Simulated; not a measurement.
# A thicker film of RbMgF3 (001), MgF2 faces from two thinner ones

In a field along its normal an insulating film takes a dipole p. Written as a length, p/(ε₀AE), it should grow by 1 − 1/ε for each ångström added.

How it was computed: unnamed code, plane waves with PAW datasets (the program's set soft_2), PBEsol; perovskite films relaxed at a bulk in-plane lattice constant near the measured one, then held in weak fields of both signs with a dipole correction (A is the cell's area, E the outer field).

| run | distance between the outer atoms (Å) | p/(ε₀AE) (Å) |
| --- | --- | --- |
| 2 units | 8.239 | 5.931 |
| 3 units | 12.302 | 8.190 |
| 5 units | 20.428 | ? |

**Question.** What value belongs in the row marked “?”, and how far can the other rows tell?

Two rows fix a line: slope = (8.190 − 5.931) / (12.302 − 8.239) = 0.5560, intercept 1.3501. That slope means ε = 1/(1 − 0.5560) = 2.25. At 20.428 it gives 0.5560 × 20.428 + 1.3501 = 12.708 Å, beyond the rows fitted. Rounding of the rows alone allows about ±0.004 Å there; two rows can't show whether the line holds.

The run itself gives 12.712 Å: a miss of +0.004 Å, or 0.0 % of the value. The length is met to within 1 %, though ε is more sensitive than the length: the two thickest films give ε = 2.25.

**Limits.** This is the electronic response alone. A unit is one step of the cut along the normal (a plane, a pair of planes or a cell), and the layers relax along it, away from their bulk spacing where the functional's lattice constant differs from the one held.

Wall times in the study that this comes from, which may hold more runs than are used here (PBEsol, k-mesh 6×6×1, cutoff 420 eV), all on 4 threads of Arm Neoverse V1, shared host:

| run | formula | atoms | runs | wall time |
| --- | --- | --- | --- | --- |
| relaxation of atoms | Rb2Mg3F8 | 13 | 3 | 29 to 51 s each |
| SCF | Rb2Mg3F8 | 13 | 2 | 11 s each |
| relaxation of atoms | Rb3Mg4F11 | 18 | 1 | 95 s |
| SCF | Rb3Mg4F11 | 18 | 2 | 20 s each |
| relaxation of atoms and DOS | Rb5Mg6F17 | 28 | 1 | 4 min |
| SCF | Rb5Mg6F17 | 28 | 2 | 49 s each |
| relaxation of atoms | Rb5Mg6F17 | 28 | 2 | 2.4 to 2.5 min each |
